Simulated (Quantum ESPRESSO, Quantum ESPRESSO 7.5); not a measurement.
**Complex bands of CsPbBr3 (cubic perovskite type) under compression and tension**

How does squeezing or stretching CsPbBr3 (cubic perovskite type) change its quality as a tunnel barrier?

Method: plane-wave DFT, PBE, GBRV ultrasoft pseudopotentials, in Quantum ESPRESSO 7.5.

Most raw output is cut from this account.

## Step 1: The structure

The structure is cubic, space group Pm-3m (No. 221). Conventional cell: a = 5.728 Å, b = 5.728 Å, c = 5.728 Å, α = 90.00°, β = 90.00°, γ = 90.00°. Nearest to Cs lie 12 Br at 4.05 Å. Br has 2 Pb at 2.86 Å and 4 Cs at 4.05 Å nearest. Nearest to Pb lie 6 Br at 2.86 Å. Farther neighbours and most contacts between anions are not listed.

## Step 2: SCF with pw.x, a = 5.728 Å

pwcond needs a cell whose third axis lies along the current and stands perpendicular to the other two.

Input file a0.scf.in:

```
&control
  prefix = 'a0.scf'
  outdir = './out'
  pseudo_dir = './pseudo'
  calculation = 'scf'
  tprnfor = .true.
/
&system
  ibrav = 0
  nat = 5
  ntyp = 3
  ecutwfc = 40
  ecutrho = 200
  occupations = 'fixed'
  nbnd = 26
/
&electrons
  conv_thr = 1e-09
  mixing_beta = 0.6
  electron_maxstep = 120
/
ATOMIC_SPECIES
  Cs  132.9055  cs_pbe_v1.uspp.F.UPF
  Br  79.9040  br_pbe_v1.4.uspp.F.UPF
  Pb  207.2000  pb_pbe_v1.uspp.F.UPF
CELL_PARAMETERS angstrom
  5.72800000000000 0.00000000000000 0.00000000000000
  0.00000000000000 5.72800000000000 0.00000000000000
  0.00000000000000 0.00000000000000 5.72800000000000
ATOMIC_POSITIONS crystal
  Cs  0.000000000000 0.000000000000 0.000000000000
  Br  0.500000000000 0.500000000000 0.000000000000
  Pb  0.500000000000 0.500000000000 0.500000000000
  Br  0.500000000000 0.000000000000 0.500000000000
  Br  0.000000000000 0.500000000000 0.500000000000
K_POINTS automatic
  4 4 4 0 0 0
```

The run is started by

```console
OMP_NUM_THREADS=1 mpirun -n 4 pw.x -nk 4 -in a0.scf.in > a0.scf.out
```

It took 13 s on 4 MPI ranks of Arm Neoverse V1, shared host; peak memory 0.39 GiB.

Read from the output:

| Item | Value |
| --- | --- |
| free energy | -5009.9171 eV |
| valence top, on the run's zero | 4.996 eV |
| conduction bottom, on the run's zero | 6.194 eV |
| gap by band count | 1.197 eV |

## Step 3: Complex bands with pwcond.x, a = 5.728 Å

ikind = 0 solves one period of the crystal for all kz, real and complex, at each energy and k across. ewind and epsproj trim the two-dimensional plane-wave basis; nz1 sets the subslabs.

Input file a0.cbs.in:

```
&inputcond
  outdir = './out'
  prefixl = 'a0.scf'
  band_file = 'a0.cbs'
  ikind = 0
  ewind = 4.0
  epsproj = 1e-05
  nz1 = 7
  energy0 = 5.98
  denergy = -0.23
/
3
  0.00000000 0.00000000 1.00000000
  0.50000000 0.00000000 1.00000000
  0.50000000 0.50000000 1.00000000
31
```

The run is started by

```console
OMP_NUM_THREADS=1 mpirun -n 4 pwcond.x -in a0.cbs.in > a0.cbs.out
```

The job ended after 9.8 min (4 MPI ranks; peak memory 0.48 GiB; 39 min of CPU time).

Numbers from this step:

* peak of the smallest κ at (1/2, 0): 0.138 Å⁻¹
* peak of the smallest κ at (1/2, 1/2): 0.078 Å⁻¹

K across = (0, 0) in the cell's reciprocal vectors; values within 0.0025 1/Å of each other count once, columns are sorted by size at each energy, a dash where no further value was kept. The Im kz of the slowest decaying states by energy, zero at the highest filled level of the SCF mesh:

```csv
energy (eV),decay 1 (Å⁻¹),decay 2 (Å⁻¹),decay 3 (Å⁻¹)
-0.92,0.149,0.439,0.544
-0.69,0.16,0.439,0.545
-0.23,0.173,0.432,0.541
0.00,0.176,0.425,0.536
0.46,0.175,0.403,0.519
0.69,0.171,0.389,0.508
1.15,0.157,0.352,0.481
1.38,0.147,0.328,0.464
1.61,0.133,0.301,0.446
2.07,0.09,0.229,0.401
2.30,0.048,0.177,0.374
2.76,0.307,0.353,0.43
2.99,0.263,0.301,0.404
3.45,0.117,0.132,0.338
3.68,0.295,0.461,0.797
3.91,0.242,0.374,0.774
4.37,0.12,0.722,1.33
4.60,0.162,0.692,1.31
5.06,0.096,0.151,0.211
5.29,0.112,0.117,0.126
5.75,0.053,0.111,0.159
5.98,0.098,0.227,0.237
```

K across = (1/2, 0) in the cell's reciprocal vectors; values within 0.0025 1/Å of each other count once, columns are sorted by size at each energy, a dash where no further value was kept. The Im kz of the slowest decaying states by energy, zero at the highest filled level of the SCF mesh:

| energy (eV) | decay 1 (Å⁻¹) | decay 2 (Å⁻¹) | decay 3 (Å⁻¹) |
| --- | --- | --- | --- |
| -0.92 | 0.428 | 0.617 | 0.669 |
| -0.69 | 0.076 | 0.439 | 0.636 |
| -0.46 | 0.109 | 0.444 | 0.651 |
| -0.23 | 0.125 | 0.443 | 0.639 |
| 0.00 | 0.134 | 0.438 | 0.627 |
| 0.23 | 0.138 | 0.428 | 0.614 |
| 0.46 | 0.138 | 0.413 | 0.6 |
| 0.69 | 0.134 | 0.392 | 0.585 |
| 0.92 | 0.126 | 0.365 | 0.569 |
| 1.15 | 0.114 | 0.329 | 0.551 |
| 1.38 | 0.097 | 0.28 | 0.532 |
| 1.61 | 0.071 | 0.206 | 0.511 |
| 1.84 | 0.489 | 0.612 | 0.682 |
| 2.07 | 0.464 | 0.597 | 0.661 |
| 2.30 | 0.435 | 0.581 | 0.638 |
| 2.53 | 0.175 | 0.4 | 0.563 |
| 2.76 | 0.291 | 0.341 | 0.543 |
| 2.99 | 0.326 | 0.521 | 0.563 |
| 3.22 | 0.327 | 0.497 | 0.522 |
| 3.45 | 0.322 | 0.469 | 0.503 |
| 3.68 | 0.282 | 0.374 | 0.438 |
| 3.91 | 0.182 | 0.368 | 0.402 |
| 4.14 | 0.346 | 0.36 | 0.38 |
| 4.37 | 0.309 | 0.313 | 0.319 |
| 4.60 | 0.173 | 0.219 | 0.243 |
| 4.83 | 0.053 | 0.138 | 0.357 |
| 5.06 | 0.219 | 0.312 | 0.365 |
| 5.29 | 0.055 | 0.084 | 0.167 |
| 5.52 | 0.041 | 0.121 | 0.164 |
| 5.75 | 0.096 | 0.105 | 0.125 |
| 5.98 | 0.014 | 0.102 | 0.115 |

K across = (1/2, 1/2) in the cell's reciprocal vectors; values within 0.0025 1/Å of each other count once, columns are sorted by size at each energy, a dash where no further value was kept. Im kz of the slowest decaying states against energy, zero at the highest filled level of the SCF mesh:

```
energy (eV)  decay 1 (Å⁻¹)  decay 2 (Å⁻¹)  decay 3 (Å⁻¹)
      -0.92          0.218          0.358          0.505
      -0.69          0.365          0.577            0.6
      -0.46          0.365          0.577          0.652
      -0.23          0.359          0.577          0.681
       0.00          0.005          0.347          0.574
       0.23          0.066          0.329           0.57
       0.46          0.078          0.302          0.564
       0.69          0.076          0.264          0.556
       0.92          0.063          0.207          0.547
       1.15          0.028          0.091          0.536
       1.38          0.523          0.672          0.779
       1.61          0.509          0.657          0.759
       1.84          0.045          0.492          0.639
       2.07           0.21          0.473           0.62
       2.30          0.283          0.452          0.598
       2.53          0.337          0.428          0.574
       2.76          0.382          0.401          0.548
       2.99          0.369          0.429          0.519
       3.22          0.333          0.487          0.504
       3.45          0.289          0.453            0.5
       3.68          0.235          0.414          0.494
       3.91          0.157          0.371          0.444
       4.14          0.321          0.384          0.481
       4.37          0.259          0.309          0.437
       4.60          0.171          0.201          0.381
       4.83          0.312          0.453          0.536
       5.06          0.218          0.443          0.491
       5.29          0.062          0.115           0.43
       5.52          0.044          0.168          0.373
       5.75          0.095          0.199          0.285
       5.98          0.039           0.11          0.124
```

## Step 4: Ground state, a = 5.911 Å

a1.scf.in is the input of step 2 with these lines changed:

```diff
@@ -1,3 +1,3 @@
 &control
-  prefix = 'a0.scf'
+  prefix = 'a1.scf'
   outdir = './out'
@@ -26,5 +26,5 @@
 CELL_PARAMETERS angstrom
-  5.72800000000000 0.00000000000000 0.00000000000000
-  0.00000000000000 5.72800000000000 0.00000000000000
-  0.00000000000000 0.00000000000000 5.72800000000000
+  5.91100000000000 0.00000000000000 0.00000000000000
+  0.00000000000000 5.91100000000000 0.00000000000000
+  0.00000000000000 0.00000000000000 5.91100000000000
 ATOMIC_POSITIONS crystal
```

The run is started by

```console
OMP_NUM_THREADS=1 mpirun -n 4 pw.x -nk 4 -in a1.scf.in > a1.scf.out
```

It took 15 s on 4 MPI ranks; peak memory 0.55 GiB.

This step gave:

| Property | Result |
| --- | --- |
| free energy | -5010.1790 eV |
| valence top, on the run's zero | 3.581 eV |
| conduction bottom, on the run's zero | 5.199 eV |
| gap by band count | 1.618 eV |

## Step 5: Complex bands with pwcond.x, a = 5.911 Å

a1.cbs.in is the input of step 3 with these lines changed:

```diff
@@ -2,4 +2,4 @@
   outdir = './out'
-  prefixl = 'a0.scf'
-  band_file = 'a0.cbs'
+  prefixl = 'a1.scf'
+  band_file = 'a1.cbs'
   ikind = 0
```

The run is started by

```console
OMP_NUM_THREADS=1 mpirun -n 4 pwcond.x -in a1.cbs.in > a1.cbs.out
```

It took 18 min on 4 MPI ranks; peak memory 0.8 GiB; 70 min of CPU time.

Numbers from this step:

```
peak of the smallest κ at (1/2, 0)   : 0.151 Å⁻¹
peak of the smallest κ at (1/2, 1/2) : 0.104 Å⁻¹
```

K across = (0, 0) in the cell's reciprocal vectors; values within 0.0025 1/Å of each other count once, columns are sorted by size at each energy, a dash where no further value was kept. Table of Im kz of the slowest decaying states by energy, zero at the highest filled level of the SCF mesh:

| energy (eV) | decay 1 (Å⁻¹) | decay 2 (Å⁻¹) | decay 3 (Å⁻¹) |
| --- | --- | --- | --- |
| -0.92 | 0.13 | 0.431 | 0.533 |
| -0.69 | 0.151 | 0.442 | 0.55 |
| -0.23 | 0.174 | 0.451 | 0.563 |
| 0.00 | 0.18 | 0.45 | 0.564 |
| 0.46 | 0.184 | 0.439 | 0.558 |
| 0.69 | 0.183 | 0.43 | 0.553 |
| 1.15 | 0.173 | 0.404 | 0.535 |
| 1.38 | 0.165 | 0.386 | 0.524 |
| 1.61 | 0.154 | 0.367 | 0.51 |
| 2.07 | 0.121 | 0.316 | 0.478 |
| 2.30 | 0.095 | 0.283 | 0.459 |
| 2.76 | 0.191 | 0.413 | 0.48 |
| 2.99 | 0.112 | 0.385 | 0.445 |
| 3.45 | 0.315 | 0.361 | 0.45 |
| 3.68 | 0.27 | 0.307 | 0.423 |
| 3.91 | 0.024 | 0.21 | 0.239 |
| 4.37 | 0.31 | 0.447 | 0.746 |
| 4.60 | 0.06 | 0.252 | 0.355 |
| 5.06 | 0.153 | 0.413 | 0.842 |
| 5.29 | 0.076 | 0.085 | 0.181 |
| 5.75 | 0.123 | 0.161 | 0.184 |
| 5.98 | 0.022 | 0.08 | 0.12 |

## Step 6: Ground state, a = 6.093 Å

a2.scf.in is the input of step 4 with these lines changed:

```diff
@@ -1,3 +1,3 @@
 &control
-  prefix = 'a1.scf'
+  prefix = 'a2.scf'
   outdir = './out'
@@ -26,5 +26,5 @@
 CELL_PARAMETERS angstrom
-  5.91100000000000 0.00000000000000 0.00000000000000
-  0.00000000000000 5.91100000000000 0.00000000000000
-  0.00000000000000 0.00000000000000 5.91100000000000
+  6.09300000000000 0.00000000000000 0.00000000000000
+  0.00000000000000 6.09300000000000 0.00000000000000
+  0.00000000000000 0.00000000000000 6.09300000000000
 ATOMIC_POSITIONS crystal
```

The run is started by

```console
OMP_NUM_THREADS=1 mpirun -n 4 pw.x -nk 4 -in a2.scf.in > a2.scf.out
```

Wall time 17 s (4 MPI ranks); peak memory 0.44 GiB; 67 s of CPU time.

This step gave:

```
free energy                          : -5010.1879 eV
valence top, on the run's zero       : 2.390 eV
conduction bottom, on the run's zero : 4.314 eV
gap by band count                    : 1.923 eV
```

The run needed 9 iterations to bring the estimated error under 1e-09 Ry.

## Step 7: Complex bands with pwcond.x, a = 6.093 Å

a2.cbs.in is the input of step 5 with these lines changed:

```diff
@@ -2,4 +2,4 @@
   outdir = './out'
-  prefixl = 'a1.scf'
-  band_file = 'a1.cbs'
+  prefixl = 'a2.scf'
+  band_file = 'a2.cbs'
   ikind = 0
```

The run is started by

```console
OMP_NUM_THREADS=1 mpirun -n 4 pwcond.x -in a2.cbs.in > a2.cbs.out
```

Elapsed: 13 min, on 4 MPI ranks; peak memory 0.54 GiB; 51 min of CPU time.

This step gave:

```
peak of the smallest κ at (1/2, 0)   : 0.162 Å⁻¹
peak of the smallest κ at (1/2, 1/2) : 0.122 Å⁻¹
```

K across = (0, 0) in the cell's reciprocal vectors; values within 0.0025 1/Å of each other count once, columns are sorted by size at each energy, a dash where no further value was kept. The Im kz of the slowest decaying states by energy, zero at the highest filled level of the SCF mesh:

```csv
energy (eV),decay 1 (Å⁻¹),decay 2 (Å⁻¹),decay 3 (Å⁻¹)
-0.92,0.091,0.379,0.442
-0.69,0.132,0.417,0.498
-0.46,0.156,0.439,0.536
-0.23,0.17,0.453,0.563
0.00,0.18,0.46,0.573
0.23,0.186,0.463,0.579
0.46,0.19,0.461,0.581
0.69,0.19,0.457,0.58
0.92,0.188,0.45,0.576
1.15,0.184,0.44,0.571
1.38,0.177,0.427,0.563
1.61,0.168,0.411,0.553
1.84,0.155,0.393,0.542
2.07,0.139,0.371,0.529
2.30,0.117,0.346,0.514
2.53,0.085,0.316,0.497
2.76,0.281,0.478,0.56
2.99,0.236,0.457,0.531
3.22,0.177,0.433,0.501
3.45,0.07,0.405,0.467
3.68,0.374,0.429,0.509
3.91,0.005,0.338,0.386
4.14,0.032,0.294,0.336
4.37,0.239,0.272,0.432
4.60,0.157,0.181,0.399
4.83,0.36,0.454,0.464
5.06,0.094,0.314,0.325
5.29,0.12,0.256,0.905
5.52,0.093,0.125,0.15
5.75,0.03,0.108,0.152
5.98,0.057,0.091,0.145
```

K across = (1/2, 0) in the cell's reciprocal vectors; values within 0.0025 1/Å of each other count once, columns are sorted by size at each energy, a dash where no further value was kept. The Im kz of the slowest decaying states by energy, zero at the highest filled level of the SCF mesh:

| energy (eV) | decay 1 (Å⁻¹) | decay 2 (Å⁻¹) | decay 3 (Å⁻¹) |
| --- | --- | --- | --- |
| -0.92 | 0.207 | 0.451 | 0.622 |
| -0.69 | 0.316 | 0.511 | 0.655 |
| -0.46 | 0.062 | 0.376 | 0.556 |
| -0.23 | 0.117 | 0.413 | 0.593 |
| 0.00 | 0.14 | 0.436 | 0.624 |
| 0.23 | 0.153 | 0.448 | 0.651 |
| 0.46 | 0.16 | 0.452 | 0.667 |
| 0.69 | 0.162 | 0.449 | 0.656 |
| 0.92 | 0.16 | 0.44 | 0.644 |
| 1.15 | 0.155 | 0.424 | 0.631 |
| 1.38 | 0.146 | 0.401 | 0.617 |
| 1.61 | 0.134 | 0.369 | 0.602 |
| 1.84 | 0.116 | 0.325 | 0.586 |
| 2.07 | 0.091 | 0.26 | 0.568 |
| 2.30 | 0.044 | 0.133 | 0.549 |
| 2.76 | 0.03 | 0.505 | 0.66 |
| 2.99 | 0.23 | 0.48 | 0.641 |
| 3.22 | 0.305 | 0.45 | 0.62 |
| 3.45 | 0.361 | 0.411 | 0.597 |
| 3.68 | 0.387 | 0.573 | 0.591 |
| 3.91 | 0.382 | 0.547 | 0.55 |
| 4.14 | 0.325 | 0.426 | 0.497 |
| 4.37 | 0.266 | 0.45 | 0.472 |
| 4.60 | 0.19 | 0.356 | 0.432 |
| 4.83 | 0.024 | 0.19 | 0.404 |
| 5.06 | 0.349 | 0.383 | 0.424 |
| 5.29 | 0.025 | 0.069 | 0.271 |
| 5.52 | 0.144 | 0.156 | 0.199 |
| 5.75 | 0.143 | 0.214 | 0.219 |
| 5.98 | 0.108 | 0.163 | 0.246 |

K across = (1/2, 1/2) in the cell's reciprocal vectors; values within 0.0025 1/Å of each other count once, columns are sorted by size at each energy, a dash where no further value was kept. The Im kz of the slowest decaying states by energy, zero at the highest filled level of the SCF mesh:

| energy (eV) | decay 1 (Å⁻¹) | decay 2 (Å⁻¹) | decay 3 (Å⁻¹) |
| --- | --- | --- | --- |
| -0.92 | 0.175 | 0.253 | 0.552 |
| -0.69 | 0.272 | 0.397 | 0.451 |
| -0.46 | 0.325 | 0.586 | 0.618 |
| -0.23 | 0.356 | 0.597 | 0.711 |
| 0.00 | 0.007 | 0.374 | 0.604 |
| 0.23 | 0.094 | 0.383 | 0.609 |
| 0.46 | 0.114 | 0.383 | 0.612 |
| 0.69 | 0.122 | 0.375 | 0.612 |
| 0.92 | 0.122 | 0.36 | 0.61 |
| 1.15 | 0.116 | 0.336 | 0.606 |
| 1.38 | 0.104 | 0.3 | 0.6 |
| 1.61 | 0.084 | 0.243 | 0.593 |
| 1.84 | 0.046 | 0.136 | 0.583 |
| 2.07 | 0.572 | 0.759 | 0.795 |
| 2.30 | 0.559 | 0.744 | 0.777 |
| 2.53 | 0.191 | 0.544 | 0.727 |
| 2.76 | 0.278 | 0.526 | 0.708 |
| 2.99 | 0.333 | 0.506 | 0.688 |
| 3.22 | 0.374 | 0.484 | 0.665 |
| 3.45 | 0.407 | 0.459 | 0.641 |
| 3.68 | 0.43 | 0.436 | 0.614 |
| 3.91 | 0.396 | 0.466 | 0.585 |
| 4.14 | 0.357 | 0.53 | 0.553 |
| 4.37 | 0.31 | 0.518 | 0.523 |
| 4.60 | 0.249 | 0.479 | 0.515 |
| 4.83 | 0.159 | 0.435 | 0.465 |
| 5.06 | 0.057 | 0.382 | 0.402 |
| 5.29 | 0.078 | 0.315 | 0.323 |
| 5.52 | 0.063 | 0.205 | 0.213 |
| 5.75 | 0.286 | 0.461 | 0.532 |
| 5.98 | 0.119 | 0.158 | 0.168 |

## Step 8: Self-consistent run, a = 6.276 Å

a3.scf.in is the input of step 6 with these lines changed:

```diff
@@ -1,3 +1,3 @@
 &control
-  prefix = 'a2.scf'
+  prefix = 'a3.scf'
   outdir = './out'
@@ -26,5 +26,5 @@
 CELL_PARAMETERS angstrom
-  6.09300000000000 0.00000000000000 0.00000000000000
-  0.00000000000000 6.09300000000000 0.00000000000000
-  0.00000000000000 0.00000000000000 6.09300000000000
+  6.27600000000000 0.00000000000000 0.00000000000000
+  0.00000000000000 6.27600000000000 0.00000000000000
+  0.00000000000000 0.00000000000000 6.27600000000000
 ATOMIC_POSITIONS crystal
```

The run is started by

```console
OMP_NUM_THREADS=1 mpirun -n 4 pw.x -nk 4 -in a3.scf.in > a3.scf.out
```

Elapsed: 16 s, on 4 MPI ranks; peak memory 0.61 GiB; 62 s of CPU time.

This step gave:

| Item | Value |
| --- | --- |
| free energy | -5010.0170 eV |
| valence top, on the run's zero | 1.385 eV |
| conduction bottom, on the run's zero | 3.514 eV |
| gap by band count | 2.130 eV |

## Step 9: Complex band structure, a = 6.276 Å

a3.cbs.in is the input of step 7 with these lines changed:

```diff
@@ -2,4 +2,4 @@
   outdir = './out'
-  prefixl = 'a2.scf'
-  band_file = 'a2.cbs'
+  prefixl = 'a3.scf'
+  band_file = 'a3.cbs'
   ikind = 0
```

The run is started by

```console
OMP_NUM_THREADS=1 mpirun -n 4 pwcond.x -in a3.cbs.in > a3.cbs.out
```

It took 14 min on 4 MPI ranks; peak memory 0.56 GiB.

Numbers from this step:

| Item | Value |
| --- | --- |
| peak of the smallest κ at the zone centre | 0.195 Å⁻¹ |
| energy of the peak at the zone centre | 0.69 eV |
| peak of the smallest κ at (1/2, 0) | 0.17 Å⁻¹ |
| peak of the smallest κ at (1/2, 1/2) | 0.138 Å⁻¹ |

(Part 1 of 2 ends here.)

[Logs are printed without paths, hosts, clocks, repeated set-up lines and the standing remarks that a program may print on its own settings, such as how far it seeks lower states.]

[Hosts, paths, dates, database ids (printed as entryN), source tags and the programs' standing remarks are cut or masked in the printed files.]

[Maps of the electrostatic potential energy from the unnamed code leave out the sawtooth potential of an applied field or a dipole correction, so their vacuum need not be flat; planar profiles and work functions include it.]
